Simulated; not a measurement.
# The stack of 1T-CdI2 under bismuthene, shifted by two thirds of the diagonal between two gates, part 3 of 3

Aim: screening and gap of the neutral stack of 1T-CdI2 under bismuthene, shifted by two thirds of the diagonal between oppositely charged gates.

Plane-wave DFT, PBE-D3(BJ), built-in PAW.

So far. Step 7 (Gated layer, displacement field 3.62 V/nm): There is no gap.

## 8. Gated layer, displacement field -1.81 V/nm

Contents of input.yaml:

```yaml
crystal:
  lattice:
    - [4.2519084768, 0.0, 0.0]
    - [-2.1259542384, 3.6822607554, 0.0]
    - [0.0, 0.0, 46.511482459]
  atoms:
    - { symbol: I, position: [0.6666666667, 0.3333333333, 0.4009762539] }
    - { symbol: Cd, position: [0.0, 0.0, 0.4382015057] }
    - { symbol: I, position: [0.3333333333, 0.6666666667, 0.4756965647] }
    - { symbol: Bi, position: [0.3333333333, 0.6666666667, 0.5611626477] }
    - { symbol: Bi, position: [0.0, 0.0, 0.5990237461] }
  periodic: [true, true, false]
  symmetry: { detect: true }
kpoints:
  mp_grid: { grid: [42, 42, 1] }
  band_path:
    path: [[0, 0, 0], [0.5, 0, 0], [0.33333333, 0.33333333, 0], [0, 0, 0]]
    npoints: 16
hamiltonian:
  xc: pbe
  dispersion: d3bj
scf:
  occupations: { method: fermi_dirac, width: 0.02585 }
  convergence: { dr2_threshold: 1.0e-10 }
output:
  forces: true
  eigenvalues: true
  dos: { projected: true, e_range: [-3, 3], de: 0.01 }
  write_potential: true
  write_density: true
  volumetric_format: npy
  elf: true
external_charges:
  - { charge: 0, barrier: 10, axis: 3, height: 31.361, sigma: 0.25 }
  - { charge: 0.015657, axis: 3, height: 32.861, sigma: 0.5 }
  - { charge: 0, barrier: 10, axis: 3, height: 15.15, sigma: 0.25 }
  - { charge: -0.015657, axis: 3, height: 13.65, sigma: 0.5 }
```

On the command line:

```console
$ dft run input.yaml --threads 4 --pin off --max-ram 12288MiB --backend cpu --events-out ev --progress --plain --runs-dir out
```

Numbers of over 12 decimals in the logs are rounded to 6 here.

Log:

```text
[...]
Crystal: 5 atoms, lattice volume = 728.213 Å³
Basis set: ecut = 420 eV, 14165 PW (Γ), exchange–correlation on 60×60×640 points (8 copies of the dense FFT grid, shifted against one another)
Bands: 51, of which v1, the nominal top of the filled ones, is band 42 counted from 1 (41 counted from 0)
Symmetry: 6 space group operations
[...]
k-points: 169 of 1764 (time reversal used)
[...]
--- Band table (eV; the first three rows and the last of 169) ---
  k-point 0: bands = [... 38 lower, -6.1885, -5.0710, -4.0195, -4.0195, -3.5590, -2.9399, -1.6279, -1.4971, ... 5 higher]
  k-point 1: bands = [... 38 lower, -6.1878, -5.0675, -4.1545, -4.0341, -3.4604, -2.8936, -1.6037, -1.5296, ... 5 higher]
  k-point 2: bands = [... 38 lower, -6.1865, -5.0583, -4.4126, -4.0764, -3.3077, -2.7655, -1.6278, -1.5199, ... 5 higher]
  k-point 168: bands = [... 38 lower, -7.0055, -6.7897, -6.2823, -6.1032, -3.1428, -2.9938, -1.2090, -1.1901, ... 5 higher]
[key lines of the parts left out:]
SCF converged after 15 iterations
Free energy (F): -48076.249249 eV
Fermi energy:    -3.902903 eV
```

Elapsed: 6.4 min, on 4 threads of Arm Neoverse V1, shared host; peak memory 4 GiB.

The density of states has structure finer than the step of the table below, so its rows give means over 0.2 eV, whole bins alone (the curve runs from -3 to 2.14 eV). Peaks (eV: height): -2.80: 22.8, -2.62: 8.88, -2.04: 4.85, -1.15: 5.59, -1.09: 9.74, 0.76: 8.52, 2.10: 4.57.

Density of states against energy, zero at the Fermi level of the run, which the smearing sets inside the gap; means over each step:

energy (eV), density of states (states/eV a cell) and a bar:
```
     -2.8        9.5 ##############################
     -2.6        6.7 #####################
     -2.4        5.1 ################
     -2.2        2.0 ######
     -2.0        3.1 ##########
     -1.8        2.4 ########
     -1.6        2.6 ########
     -1.4        2.1 #######
     -1.2        2.8 #########
     -1.0        2.5 ########
     -0.8        0.6 ##
     -0.6        0.4 #
     -0.4        0.4 #
     -0.2        0.3 #
      0.0        0.0 
      0.2        0.8 ##
      0.4        1.3 ####
      0.6        2.2 #######
      0.8        4.0 #############
      1.0        4.1 #############
      1.2        3.1 ##########
      1.4        3.5 ###########
      1.6        1.1 ####
      1.8        1.1 ###
      2.0        2.4 ########
```

The gap, the smaller of path and mesh, is 0.262 eV.

## 9. The series together

This step: plane-wave DFT, PBE-D3(BJ), built-in PAW; response to a displacement field between two gates.

The potential behind each gate is read from every run and counted from the uncharged case.

This step gave:

```yaml
electrostatic_distance_between_the_gates: 8.191 Å
geometric_distance_between_the_gates: 19.21 Å
```

Electron's potential behind the upper gate less behind the lower, less the value without field. Step of the electron's potential energy between the gates against displacement field D/eps0:

```csv
displacement field D/eps0 (V/nm),step of the electron's potential energy between the gates (eV)
-1.81,-1.55
0.00,0
0.90,0.741
1.81,1.47
2.71,2.19
3.62,2.90
```

The smaller of the gaps on the path and on the k-mesh, counted as 0 under 0.03 eV. Table of gap by displacement field D/eps0:

```csv
displacement field D/eps0 (V/nm),gap (eV)
-1.81,0.262
0.00,0.0828
0.90,0
1.81,0
2.71,0
3.62,0
```

By hand: 3.62 V/nm over the 19.21 Å between the sheets would give 6.95 V in vacuum; the run has 2.90 V, as over 8.02 Å.

## 10. A changed input

This step: plane-wave DFT, PBE-D3(BJ), built-in PAW.

A run with a changed input: it repeats the earlier run at 0.905 V/nm with kpoints.mp_grid.grid from [42, 42, 1] to [34, 34, 1].

input.yaml, the sections that differ from step 8:

```yaml
kpoints:
  mp_grid: { grid: [34, 34, 1] }
  band_path:
    path: [[0, 0, 0], [0.5, 0, 0], [0.33333333, 0.33333333, 0], [0, 0, 0]]
    npoints: 16
output:
  forces: true
  eigenvalues: true
  write_potential: true
  write_density: true
  volumetric_format: npy
external_charges:
  - { charge: 0, barrier: 10, axis: 3, height: 31.361, sigma: 0.25 }
  - { charge: -0.007828, axis: 3, height: 32.861, sigma: 0.5 }
  - { charge: 0, barrier: 10, axis: 3, height: 15.15, sigma: 0.25 }
  - { charge: 0.007828, axis: 3, height: 13.65, sigma: 0.5 }
# crystal, hamiltonian, scf: as in step 8
```

Log:

```text
[...]
Crystal: 5 atoms, lattice volume = 728.213 Å³
Basis set: ecut = 420 eV, 14165 PW (Γ), exchange–correlation on 60×60×640 points (8 copies of the dense FFT grid, shifted against one another)
Bands: 51, of which v1, the nominal top of the filled ones, is band 42 counted from 1 (41 counted from 0)
Symmetry: 6 space group operations
[...]
k-points: 114 of 1156 (time reversal used)
[...]
SCF iter  15: F=-48076.259475 eV  HF=-48076.259475 eV  |F-HF|=1.13e-9  |Δ(HF+E_count)|=  6.91e-10  Δρ=4.84e-8  dr2=2.29e-11  ethr=1.00e-12  ⟨swp⟩=26.5  Hψ=51954  notcnv=0
SCF 1 converged in 15 iterations: F = -48076.259475 eV  dr2 = 2.29e-11
[...]
SCF converged after 15 iterations
Free energy (F): -48076.259475 eV
[...]
Internal energy: -48076.258543 eV  (E = F + TS)
E sigma→0 (E₀):  -48076.259009 eV
Entropy (-TS):   -0.000932 eV (-0.186 meV/atom)
Fermi energy:    -3.849456 eV
[...]
--- Forces (eV/Å), atoms and charges each counted from 1 ---
  atom   1  I      0.00000000    -0.00000000    -0.00779986
  atom   2  Cd     0.00000000     0.00000000     0.03213644
  atom   3  I      0.00000000     0.00000000    -0.01313445
  atom   4  Bi     0.00000000     0.00000000     0.00300187
  atom   5  Bi     0.00000000    -0.00000000    -0.02535102
  external charge   1     0.00000000     0.00000000     0.02335171
  external charge   2     0.00000000     0.00000000    -0.00035475
  external charge   3     0.00000000     0.00000000    -0.01220341
  external charge   4     0.00000000     0.00000000     0.00035383
  max |Σ_I F_I| component, the external charges' with the atoms': 3.54e-7 eV/Å
--- Band table (eV; the first three rows and the last of 114) ---
  k-point 0: bands = [... 38 lower, -6.2594, -4.8966, -3.8463, -3.8463, -3.4877, -2.8908, -1.6915, -1.3221, ... 5 higher]
  k-point 1: bands = [... 38 lower, -6.2581, -4.8906, -4.0390, -3.8684, -3.3798, -2.7919, -1.6523, -1.3729, ... 5 higher]
  k-point 2: bands = [... 38 lower, -6.2560, -4.8749, -4.3746, -3.9318, -3.2439, -2.5666, -1.5522, -1.4844, ... 5 higher]
  k-point 113: bands = [... 38 lower, -7.0325, -6.8732, -6.1179, -5.9377, -3.2059, -2.8039, -1.0939, -0.9738, ... 5 higher]
```

It took 4.4 min on 4 threads; peak memory 3 GiB.

```csv
quantity,this run,earlier run,difference
"potential beyond the upper barrier and gate, less the barrier, from the Fermi level (eV)",4.183,4.184,-0.0013
```

Nothing in the table moves by 0.01 in its unit.

The change did no harm here.

## 11. The same run with other settings: scf.lower_state_search = "standard"

Another changed input: it repeats the earlier run at 0.905 V/nm with scf.lower_state_search to standard.

input.yaml, as its differences from that of step 10:

```diff
@@ -14,3 +14,3 @@
 kpoints:
-  mp_grid: { grid: [34, 34, 1] }
+  mp_grid: { grid: [42, 42, 1] }
   band_path:
@@ -24,2 +24,3 @@
   convergence: { dr2_threshold: 1.0e-10 }
+  lower_state_search: standard
 output:
```

Log:

```text
[...]
Crystal: 5 atoms, lattice volume = 728.213 Å³
Basis set: ecut = 420 eV, 14165 PW (Γ), exchange–correlation on 60×60×640 points (8 copies of the dense FFT grid, shifted against one another)
Bands: 51, of which v1, the nominal top of the filled ones, is band 42 counted from 1 (41 counted from 0)
Symmetry: 6 space group operations
[...]
k-points: 169 of 1764 (time reversal used)
[...]
SCF iter  15: F=-48076.259467 eV  HF=-48076.259467 eV  |F-HF|=5.60e-10  |Δ(HF+E_count)|=  8.22e-10  Δρ=5.70e-8  dr2=5.19e-11  ethr=1.00e-12  ⟨swp⟩=25.7  Hψ=80314  notcnv=0
SCF 1 converged in 15 iterations: F = -48076.259467 eV  dr2 = 5.19e-11
[...]
SCF converged after 15 iterations
Free energy (F): -48076.259467 eV
[...]
Internal energy: -48076.258539 eV  (E = F + TS)
E sigma→0 (E₀):  -48076.259003 eV
Entropy (-TS):   -0.000928 eV (-0.186 meV/atom)
Fermi energy:    -3.850217 eV
[...]
--- Forces (eV/Å), atoms and charges each counted from 1 ---
  atom   1  I     -0.00000000    -0.00000000    -0.00782415
  atom   2  Cd     0.00000000     0.00000000     0.03224872
  atom   3  I     -0.00000000     0.00000000    -0.01322685
  atom   4  Bi     0.00000000     0.00000000     0.00321210
  atom   5  Bi     0.00000000    -0.00000000    -0.02555785
  external charge   1     0.00000000     0.00000000     0.02335180
  external charge   2     0.00000000     0.00000000    -0.00035475
  external charge   3     0.00000000     0.00000000    -0.01220364
  external charge   4     0.00000000     0.00000000     0.00035383
  max |Σ_I F_I| component, the external charges' with the atoms': 7.86e-7 eV/Å
--- Band table (eV; the first three rows and the last of 169) ---
  k-point 0: bands = [... 38 lower, -6.2598, -4.8963, -3.8458, -3.8458, -3.4877, -2.8907, -1.6919, -1.3216, ... 5 higher]
  k-point 1: bands = [... 38 lower, -6.2589, -4.8923, -3.9828, -3.8603, -3.4075, -2.8243, -1.6661, -1.3555, ... 5 higher]
  k-point 2: bands = [... 38 lower, -6.2571, -4.8813, -4.2410, -3.9027, -3.2938, -2.6581, -1.5930, -1.4424, ... 5 higher]
  k-point 168: bands = [... 38 lower, -7.0287, -6.8781, -6.0967, -5.9601, -3.2057, -2.8118, -1.0583, -1.0005, ... 5 higher]
```

Run time: 6.4 min. Hardware: 4 threads; peak memory 4 GiB; 25 min of CPU time.

This step gave:

```
energy at zero smearing                                                             : -48076.2590 eV
potential beyond the upper barrier and gate, less the barrier, from the Fermi level : 4.184 eV
```

Electronic bands along the path, in eV, zero at the Fermi level:

```csv
point,band 39,band 40,band 41,band 42,band 43,band 44,band 45,band 46
Γ,-2.41,-1.05,0.00,0.00,0.36,0.96,2.16,2.53
halfway,-2.57,-2.49,-1.06,-0.92,0.75,0.91,2.68,3.06
M,-2.90,-2.63,-1.92,-1.52,0.03,1.32,1.86,2.80
halfway,-3.04,-2.91,-2.19,-1.91,0.44,1.56,2.39,2.56
K,-3.18,-3.03,-2.25,-2.11,0.64,1.04,2.79,2.85
halfway,-2.87,-2.55,-1.92,-0.96,0.94,1.59,2.22,3.05
Γ,-2.41,-1.05,0.00,0.00,0.36,0.96,2.16,2.53
```

```csv
quantity,this run,earlier run,difference
"potential beyond the upper barrier and gate, less the barrier, from the Fermi level (eV)",4.184,4.184,0
```

Nothing in the table moves by 0.01 in its unit.

## 12. Results

| Quantity | Value |
| --- | --- |
| gap with uncharged gates | 0.0828 eV |
| electrostatic distance between the gates | 8.19 Å |
| geometric distance between the gates | 19.2 Å |
| gap at 3.62 V/nm | none |

In words: The gap of 0.08 eV is closed at 3.6 V/nm. The layers screen the field: the voltage is that of a vacuum gap 11.0 Å narrower than the real distance. The gates are charged sheets behind model barriers, not atoms. Gaps are the smaller of those on the path and on the mesh; band edges between these points would make them smaller still. Spin-orbit coupling is left out, which matters for the bands of elements this heavy.

[Logs are printed without paths, hosts, clocks, repeated set-up lines and the standing remarks that a program may print on its own settings, such as how far it seeks lower states.]

[Hosts, paths, dates, database ids (printed as entryN), source tags and the programs' standing remarks are cut or masked in the printed files.]

[Maps of the electrostatic potential energy from the program leave out the sawtooth potential of an applied field or a dipole correction, so their vacuum need not be flat; planar profiles and work functions include it.]
